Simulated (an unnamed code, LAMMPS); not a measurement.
# Aqueous Ca2+ and TFSI-, 2.1 mol of salt per kg of water at 300 K (112 atoms): cost and accuracy of settings, part 4 of 4

Aim: see how far forces, energy, pressure and gap of aqueous Ca2+ and TFSI-, 2.1 mol of salt per kg of water at 300 K (112 atoms) move when the settings change, and what each change costs. A setting counts as converged where the r.m.s. difference of forces stays under 1 % of the r.m.s. force.

unnamed code; Kohn-Sham DFT, PBE+D4, PAW (set soft_2), plane waves.

The cell: 2 N, 4 S, 35 O, 4 C, 12 F, 54 H and 1 Ca. The network of contacts between molecules at the start is that of the classical potential that made the cell. The density was typed from a rule of thumb and may lie off the real one at this temperature. Only the Γ point is sampled in the main run, in a cell whose shortest periodic width is 11 Å.

So far, gap on the k-mesh (eV): step 11 (the reference in detail) 4.24.

## (12) Local order

Bonds and neighbours are counted at the geometry of the runs.

Density 1.44 g/cm³, 11.20 Å³ an atom.

Pair distribution functions g(r), in bins of 0.2 Å:

```csv
r (Å),total,H-H,H-O,H-F,H-C,H-S,H-N
0.90,1.84,0.00,6.10,0.00,0.00,0.00,0.00
1.10,2.42,0.00,8.05,0.00,0.00,0.00,0.00
1.30,0.38,0.00,0.00,0.00,0.00,0.00,0.00
1.50,0.56,0.15,0.11,0.00,0.00,0.00,0.00
1.70,1.40,3.62,1.56,0.27,0.00,0.00,0.00
1.90,0.64,0.49,1.35,0.20,0.00,0.00,0.00
2.10,0.47,0.78,0.61,0.19,0.00,0.00,0.00
2.30,0.55,1.34,0.10,0.30,0.00,0.00,0.00
2.50,0.70,1.44,0.21,0.24,0.00,0.36,0.00
2.70,1.27,0.95,0.65,0.85,0.00,1.20,0.00
2.90,1.05,0.94,0.75,1.10,0.00,0.84,0.54
3.10,0.95,0.62,1.40,0.49,0.70,1.23,0.00
3.30,1.23,1.13,1.65,1.19,1.27,0.22,1.70
3.50,1.10,1.06,1.41,0.94,1.54,0.39,1.09
3.70,1.18,1.25,1.35,0.96,1.18,1.19,1.30
3.90,1.14,1.48,1.06,1.02,1.53,1.06,1.52
4.10,1.01,1.05,1.21,1.04,0.81,0.55,2.18
4.30,0.92,0.96,0.70,1.20,1.38,1.86,1.01
4.50,0.90,0.96,0.75,0.95,1.13,1.15,0.67
4.70,0.99,0.90,0.94,1.08,1.04,0.95,0.00
4.90,0.94,0.80,0.90,1.25,0.87,1.24,1.33
5.10,1.01,0.86,0.93,1.00,1.32,1.43,1.25
5.30,1.03,0.99,0.94,0.91,1.24,1.40,0.81
```

Bonds by pair of elements; cutoffs follow the first minimum of g(r), held within bounds set by covalent radii, and pairs that aren't listed don't count as bonded:

```csv
pair A-B,cutoff (Å),bonds,mean length (Å),spread (Å),shortest (Å),B about A,A about B
H-O,1.21,54,1,0,1,1,1.54
O-S,1.88,8,1.44,0.017,1.42,0.229,2
O-Ca,3.08,8,2.50,0.102,2.38,0.229,8
F-C,1.62,12,1.38,0.022,1.35,1,3
C-S,2.21,4,1.82,0.011,1.81,1,1
S-N,2.02,4,1.60,0.008,1.59,1,2
```

How many atoms have how many bonded neighbours:

```csv
element,mean,1,2,3,4,8
C,4,0,0,0,4,0
Ca,8,0,0,0,0,1
F,1,12,0,0,0,0
H,1,54,0,0,0,0
N,2,0,2,0,0,0
O,2,7,21,7,0,0
S,4,0,0,0,4,0
```

Hydrogen bonds between water molecules (O–O under 3.5 Å, H–O···O angle under 30°):

```csv
hydrogen bonds to other water,molecules
0,1
1,2
2,14
3,8
4,2
```

First shells of the ions:

```csv
ion,count,shell,mean number
Ca,1,water O within 3.2 A,7
```

For some of the pairs, g(r) has its first main peak near 1.6 Å (H-H) and 1.0 Å (H-O). With the cutoffs above, all C atoms have 4, all Ca atoms have 8, all F atoms have 1 and all H atoms have 1 bonded neighbour. The 27 water molecules hold 2.3 hydrogen bonds each to other water on average, with a mean O–O distance of 2.80 Å. Ion shells in this frame: Ca 7.0 (water O within 3.2 Å).

A closer look about C5, which bears the longest force: 13 atoms, nearest first, numbered in the order of the input, with positions taken from that point.

```csv
atom,x,y,z,distance (Å),bonds,Löwdin charge (e),Fx,Fy,Fz (eV/Å)
C5,0.00,0.00,0.00,0.00,4,0.63,1.00,-0.75,4.04
F6,0.82,-0.96,0.58,1.39,1,-0.20,-0.56,1.52,-0.94
F8,0.72,1.19,-0.12,1.39,1,-0.20,-1.06,-1.59,0.25
F7,-1.03,0.12,0.93,1.40,1,-0.21,1.34,0.25,-1.26
S2,-0.59,-0.71,-1.56,1.81,4,2.21,-1.74,0.05,-0.33
O4,0.15,-1.92,-1.71,2.57,1,-0.67,1.74,-0.67,-1.07
N1,-0.25,0.48,-2.56,2.61,2,-0.80,-0.18,0.45,0.26
O11,-1.81,1.77,-0.90,2.68,1,-0.70,-0.63,-0.20,0.95
O3,-2.02,-1.04,-1.46,2.70,1,-0.72,0.41,0.56,0.09
S9,-1.29,1.67,-2.24,3.08,4,2.18,0.75,0.94,-1.94
H86,1.45,2.69,1.05,3.23,1,0.39,0.49,1.50,-0.22
H51,-2.61,0.86,1.86,3.31,1,0.40,-0.09,1.29,0.88
O70,2.77,-0.04,-1.97,3.40,2,-0.69,0.15,-0.33,0.46
```

The column of bonds counts only the pairs H-O within 1.21 Å, O-S within 1.88 Å, O-Ca within 3.08 Å, F-C within 1.62 Å, C-S within 2.21 Å, S-N within 2.02 Å; other neighbours, such as metal atoms beside each other in a compound, aren't counted, and periodic images can show an atom twice.

## (13) Results

| Item | Value |
| --- | --- |
| free energy per atom | -335.8468 eV/atom |
| pressure | -0.8979 GPa |
| r.m.s. force component | 0.8082 eV/Å |
| gap (highest filled to lowest empty level) | 4.235 eV |
| wall time of the 7 DFT runs | 4.7 min |

What this shows: Tightening the reference moves its forces by 0.64 % with a cutoff of 500 eV and 0.19 % with the k-mesh 2×2×2, within the tolerance. Of the other numerical variants, support functions medium (1.4 %) and cutoff 250 eV (31 %) lie over 1 %. The change to norm-conserving potentials (1320 eV) moves the forces by 28 meV/Å r.m.s. (3.4 %). At 112 atoms the run with support functions medium takes roughly 9.7 times the time of plane waves (whose run also made extra analyses, so the like-for-like ratio is larger), in 16 SCF cycles against 10. In energy the support functions at preset levels lie below plane waves at 420 eV. Their grid holds more waves than that cutoff, so part of the difference is likely the reference's own basis error.

The highest filled and lowest empty levels differ by 4.24 eV (at Γ alone); a semilocal functional tends to put such gaps too low. In a disordered cell it changes from sample to sample and from frame to frame. With the cutoffs above, all C atoms have 4, all Ca atoms have 8, all F atoms have 1 and all H atoms have 1 bonded neighbour. The 27 water molecules hold 2.3 hydrogen bonds each to other water on average, with a mean O–O distance of 2.80 Å.

Caveats: In the spin-polarised runs the search for a state of lower energy was switched off. The force components of 0.81 eV/Å r.m.s. reflect the temperature of the frame as well as the gap between the generating potential and DFT, above all in bond lengths inside molecules. The pressure of a single frame lacks the kinetic term. Charged cells carry a uniform neutralising background, with no correction for images.

Wall times in the study that this comes from, which may hold more runs than are used here (CaH54C4S4N2O35F12, 112 atoms), on shared hosts:

| program | run | level | charge | k-mesh | cutoff | hardware | wall time |
| --- | --- | --- | --- | --- | --- | --- | --- |
| unnamed code | SCF and DOS | PBE+D4 | 0 | 1×1×1 | 420 eV | 8 threads of Arm Neoverse V2 | 11 s |
| unnamed code | SCF and DOS | PBE+D4, spin-polarised | -1 | 1×1×1 | 420 eV | 8 threads of Arm Neoverse V2 | 19 s |
| unnamed code | SCF and DOS | PBE+D4 | 0 | 1×1×1 | 500 eV | 8 threads of Arm Neoverse V2 | 11 s |
| unnamed code | SCF and DOS | PBE+D4, medium-accuracy support functions | 0 | 1×1×1 | 631 eV | 8 threads of Arm Neoverse V2 | 1.8 min |
| unnamed code | SCF and DOS | PBE+D4 | 0 | 1×1×1 | 1320 eV | 8 threads of Arm Neoverse V2 | 56 s |
| unnamed code | SCF and DOS (altered settings) | PBE+D4 | 0 | 1×1×1 | 250 eV | 8 threads of Arm Neoverse V2 | 5.7 s |
| unnamed code | SCF and DOS | PBE+D4 | 0 | 2×2×2 | 420 eV | 8 threads of Arm Neoverse V2 | 73 s |

[Logs are printed without paths, hosts, clocks, repeated set-up lines and the standing remarks that a program may print on its own settings, such as how far it seeks lower states.]

[Hosts, paths, dates, database ids (printed as entryN), source tags and the programs' standing remarks are cut or masked in the printed files.]
